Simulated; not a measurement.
# AlP (model cell, started as NiAs type): phonon inputs changed

Aim: a phonon run on AlP (model cell, started as NiAs type) at the usual settings, then tests of other inputs against it.

Calculated with an electronic-structure code; DFT PBE, scalar-relativistic, plane waves, PAW.

Most raw output is cut from this account.

The structure was built from a prototype and need not be the compound's stable phase.

**1. Set-up**

The structure is hexagonal, space group P6_3/mmc (No. 194). Conventional cell: a = 3.599 Å, b = 3.599 Å, c = 5.790 Å, α = 90.00°, β = 90.00°, γ = 120.00°. Nearest to Al lie 6 P at 2.53 Å. P has 6 Al at 2.53 Å nearest. Farther neighbours are not listed.

**2. Modes at Γ**

The cell comes from relaxations at this level that are not shown. The zone centre comes first: it holds the modes that light can see, as far as symmetry allows. No field response is asked, since the mesh shows no gap.

input.yaml

```yaml
crystal:
  lattice:
    - [3.5994988713, 3.0482e-06, 0.0]
    - [-1.7997520754, 3.1172559393, 0.0]
    - [0.0, 0.0, 5.78976816]
  atoms:
    - { symbol: Al, position: [0.0, 0.0, 0.0] }
    - { symbol: Al, position: [0.0, 0.0, 0.5] }
    - { symbol: P, position: [0.3333333333, 0.6666666667, 0.25] }
    - { symbol: P, position: [0.6666666667, 0.3333333333, 0.75] }
kpoints:
  mp_grid: { grid: [12, 12, 6] }
hamiltonian:
  xc: pbe
scf:
  occupations: { method: methfessel_paxton, width: 0.15 }
output:
  eigenvalues: true
phonons:
  method: dfpt
```

Run with:

```bash
dft run input.yaml --threads 4 --pin off --max-ram 7168MiB --backend cpu --events-out ev --progress --plain --runs-dir out
```

Run time: 8.1 s. Hardware: 4 threads of AMD EPYC 9R45, shared host; peak memory 0.99 GiB.

Numbers from this step:

| Quantity | Value |
| --- | --- |
| volume per atom | 16.24 Å³ |
| gap on the k-mesh | 0 eV |
| sum-rule residual before enforcement | 7.02e-5 eV/Å² |
| point group | 6/mmm |
| highest optical mode at the zone centre (no LO-TO term) | 421.1 cm⁻¹ |
| lowest optical zone-centre mode | 177.6 cm⁻¹ |

Patterns of degenerate modes are one choice out of their space. The modes at Γ (shares of kinetic energy by element, %):

```csv
mode,frequency (cm⁻¹),symmetry,Al %,P %
1,0.0,acoustic,47,53
2,0.0,acoustic,47,53
3,0.0,acoustic,47,53
4,177.6,E2u,100,0
5,177.6,E2u,100,0
6,220.1,A2u,53,47
7,257.1,E2g,0,100
8,257.1,E2g,0,100
9,308.9,B1g,0,100
10,310.8,E1u,53,47
11,310.8,E1u,53,47
12,421.1,B2u,100,0
```

Displacements in mode 4 (177.6 cm⁻¹), the largest set to 1:
```
Al1 -0.21 -1.00  0.00
Al2  0.21  1.00  0.00
P3   0.00  0.00  0.00
P4   0.00  0.00  0.00
```

Displacements in mode 8 (257.1 cm⁻¹), the largest set to 1:
```
Al1  0.00  0.00  0.00
Al2  0.00  0.00  0.00
P3   0.14  1.00  0.00
P4  -0.14 -1.00  0.00
```

Before it was imposed, the acoustic sum rule was missed by 7.0e-5 eV/Å². Small misses are needed for a sound result but don't prove that mesh and cutoff are converged. The lowest optical mode is real, 178 cm⁻¹.

**3. Phonons on a q mesh**

Stability and thermal properties need the whole zone. Linear response on a 3×3×2 q mesh gives force constants as far as a supercell of that size would.

Edit input.yaml of step 2 so:

```diff
@@ -20 +20,9 @@
   method: dfpt
+  qmesh: [3, 3, 2]
+  temperatures: { t_max: 1000, t_step: 50 }
+  qpath:
+    path:
+      - [[0.0, 0.0, 0.0], [0.5, 0.0, 0.0], [0.33333333, 0.33333333, 0.0], [0.0, 0.0, 0.0], [0.0, 0.0, 0.5], [0.5, 0.0, 0.5], [0.33333333, 0.33333333, 0.5], [0.0, 0.0, 0.5]]
+      - [[0.5, 0.0, 0.5], [0.5, 0.0, 0.0]]
+      - [[0.33333333, 0.33333333, 0.5], [0.33333333, 0.33333333, 0.0]]
+    npoints: 10
```

Wall time 90 s (4 threads); peak memory 1.8 GiB; 5.6 min of CPU time.

Numbers from this step:

- sum-rule residual before enforcement: 6.97e-5 eV/Å²
- lowest frequency on the path: 0 cm⁻¹
- highest frequency on the path or at a solved wavevector: 421.1 cm⁻¹
- mean frequency: 243.4 cm⁻¹
- Debye temperature (second moment): 477 K
- logarithmic mean frequency: 227.8 cm⁻¹
- lowest mode on the q mesh (acoustic modes at Γ apart): 98.27 cm⁻¹
- zero-point energy per atom: 45.27 meV
- heat capacity at 300 K: 22.09 J/(mol atoms K)
- vibrational entropy at 300 K: 24.24 J/(mol atoms K)

Frequencies (cm⁻¹) solved at each irreducible wavevector; negative means imaginary. Frequencies by wavevector, by row:

```csv
q in reciprocal lattice units,star,mode 1,mode 2,mode 3,mode 4,mode 10,mode 11,mode 12
0 0 0,1,0,0,0,177.6,310.8,310.8,421.1
0 0 -0.5,1,103.5,103.5,103.5,103.5,306.6,341.5,341.5
0 0.3333 0,6,98.3,110.2,174.1,206.1,332.1,359.7,384.4
0 0.3333 -0.5,6,149.8,149.8,159.3,159.3,299.7,341.4,341.4
0.3333 0.3333 0,2,162,175,179.9,179.9,324.4,324.4,347.4
0.3333 0.3333 -0.5,2,134.3,134.3,202.1,202.1,325,357,357
```

Symmetry leaves 6 wavevectors to solve. The lowest mode among them, the acoustic zeros apart, lies at q = (0, 0.333, 0) and is real, 98.3 cm⁻¹.

**4. Test: Fermi-Dirac smearing 1 eV**

The change under test: Fermi-Dirac smearing 1 eV. Smearing changes how the states near the Fermi level or the gap screen a displacement. Against the base run the input also has a 2×2×2 q mesh and a cap on SCF iterations.

Edit input.yaml of step 3 so:

```diff
@@ -15,3 +15,4 @@
 scf:
-  occupations: { method: methfessel_paxton, width: 0.15 }
+  occupations: { method: fermi_dirac, width: 1.0 }
+  max_iter: 80
 output:
@@ -20,3 +21,3 @@
   method: dfpt
-  qmesh: [3, 3, 2]
+  qmesh: [2, 2, 2]
   temperatures: { t_max: 1000, t_step: 50 }
```

It took 83 s on 4 threads; peak memory 1.9 GiB; 5.2 min of CPU time.

The run finished. A setting was moved off its sound value on purpose, so it serves as a test and not as the result.

The fault put into the input: a smearing of electronvolts.

**5. Test: listed wavevectors**

The change under test: listed wavevectors. Wavevectors can be solved one by one, with no interpolation.

input.yaml, the sections that differ from step 4:

```yaml
scf:
  occupations: { method: methfessel_paxton, width: 0.15 }
phonons:
  method: dfpt
  qpoints: [[0.5, 0, 0], [0.5, 0.5, 0], [0.25, 0, 0]]
# crystal, kpoints, hamiltonian, output: as in step 4
```

Wall time 38 s (4 threads); peak memory 1.8 GiB.

Frequencies (cm⁻¹) solved at each listed wavevector; negative means imaginary. Points related by symmetry give equal rows. Frequencies by wavevector, by row:

```csv
q in reciprocal lattice units,mode 1,mode 2,mode 3,mode 4,mode 10,mode 11,mode 12
0.5 0 0,108.5,116.8,185.3,214.2,326.5,341.9,400.5
0.5 0.5 0,108.5,116.8,185.3,214.2,326.5,341.9,400.5
0.25 0 0,84.6,88,166.1,186.1,321.4,363.8,371.5
```

Patterns of degenerate modes are one choice out of their space. The modes at Γ (shares of kinetic energy by element, %):

(Unchanged from step 2.)

Solved one by one, the lowest modes are 108.5 cm⁻¹ at q = (0.5, 0, 0), 108.5 cm⁻¹ at q = (0.5, 0.5, 0) and 84.6 cm⁻¹ at q = (0.25, 0, 0).

**6. Test: shifted k mesh**

The change under test: shifted k mesh. A shifted mesh samples other points and can lower the symmetry. Against the base run the input also has a 2×2×2 q mesh.

input.yaml, the sections that differ from step 5:

```yaml
kpoints:
  mp_grid: { grid: [12, 12, 6], shift: [0.5, 0.5, 0.5] }
phonons:
  method: dfpt
  qmesh: [2, 2, 2]
  temperatures: { t_max: 1000, t_step: 50 }
  qpath:
    path:
      - [[0.0, 0.0, 0.0], [0.5, 0.0, 0.0], [0.33333333, 0.33333333, 0.0], [0.0, 0.0, 0.0], [0.0, 0.0, 0.5], [0.5, 0.0, 0.5], [0.33333333, 0.33333333, 0.5], [0.0, 0.0, 0.5]]
      - [[0.5, 0.0, 0.5], [0.5, 0.0, 0.0]]
      - [[0.33333333, 0.33333333, 0.5], [0.33333333, 0.33333333, 0.0]]
    npoints: 10
# crystal, hamiltonian, scf, output: as in step 5
```

It took 53 s on 4 threads; peak memory 1.1 GiB; 3.3 min of CPU time.

This step gave:

```
sum-rule residual before enforcement                    : 6.36e-5 eV/Å²
highest frequency on the path or at a solved wavevector : 433.2 cm⁻¹
mean frequency                                          : 243.1 cm⁻¹
Debye temperature (second moment)                       : 478 K
logarithmic mean frequency                              : 225.5 cm⁻¹
highest optical mode at the zone centre (no LO-TO term) : 433.2 cm⁻¹
lowest optical zone-centre mode                         : 173.8 cm⁻¹
lowest mode on the q mesh (acoustic modes at Γ apart)   : 103.0 cm⁻¹
zero-point energy per atom                              : 45.22 meV
heat capacity at 300 K                                  : 22.08 J/(mol atoms K)
vibrational entropy at 300 K                            : 24.50 J/(mol atoms K)
```

Frequencies (cm⁻¹) solved at each irreducible wavevector; negative means imaginary. Frequencies by wavevector, by row:

```csv
q in reciprocal lattice units,star,mode 1,mode 2,mode 3,mode 4,mode 10,mode 11,mode 12
0 0 0,1,0,0,0,173.8,317,317,433.2
0 0 -0.5,1,103,103,103,103,315.6,371.6,371.6
0 -0.5 0,2,106.6,115.2,184,198.7,329,338.6,405.8
0 -0.5 -0.5,2,157.3,157.3,179.3,179.3,296.3,354.5,354.5
-0.5 -0.5 0,1,106.6,115.2,184,198.7,329,338.6,405.8
-0.5 -0.5 -0.5,1,157.3,157.3,179.3,179.3,296.3,354.5,354.5
```

Patterns of degenerate modes are one choice out of their space. Modes at Γ, with each element's share of the kinetic energy:

```csv
mode,frequency (cm⁻¹),symmetry,Al %,P %
1,0.0,acoustic,47,53
2,0.0,acoustic,47,53
3,0.0,acoustic,47,53
4,173.8,E2u,100,0
5,173.8,E2u,100,0
6,214.7,A2u,53,47
7,261.5,E2g,0,100
8,261.5,E2g,0,100
9,307.1,B1g,0,100
10,317.0,E1u,53,47
11,317.0,E1u,53,47
12,433.2,B2u,100,0
```

With shifted k mesh the modes at Γ move by up to 12.0 cm⁻¹.

**7. Summary of results**

```json
{"highest optical mode at the zone centre (no LO-TO term), base": "421 cm⁻¹", "lowest optical zone-centre mode, base": "178 cm⁻¹", "highest optical mode at the zone centre (no LO-TO term), listed wavevectors": "421 cm⁻¹", "lowest optical zone-centre mode, listed wavevectors": "178 cm⁻¹", "highest optical mode at the zone centre (no LO-TO term), shifted k mesh": "433 cm⁻¹", "lowest optical zone-centre mode, shifted k mesh": "174 cm⁻¹"}
```

Of the tests that ran, the largest move (73.0 cm⁻¹) comes with Fermi-Dirac smearing 1 eV. With Fermi-Dirac smearing 1 eV the modes at Γ move by up to 73.0 cm⁻¹, and the result is not to be trusted. Solved one by one, the lowest modes are 108.5 cm⁻¹ at q = (0.5, 0, 0), 108.5 cm⁻¹ at q = (0.5, 0.5, 0) and 84.6 cm⁻¹ at q = (0.25, 0, 0). With shifted k mesh the modes at Γ move by up to 12.0 cm⁻¹. With no gap, or one that is small against the smearing, the frequencies hang on the k mesh and the smearing, most of all near Kohn anomalies. The starting cell was built on a prototype and not taken from a measurement, so the phase need not exist. These are harmonic frequencies at zero temperature: anharmonic shifts, linewidths and thermal expansion are left out.

[Logs are printed without paths, hosts, clocks, repeated set-up lines and the standing remarks that a program may print on its own settings, such as how far it seeks lower states.]

[Hosts, paths, dates, database ids (printed as entryN), source tags and the programs' standing remarks are cut or masked in the printed files.]
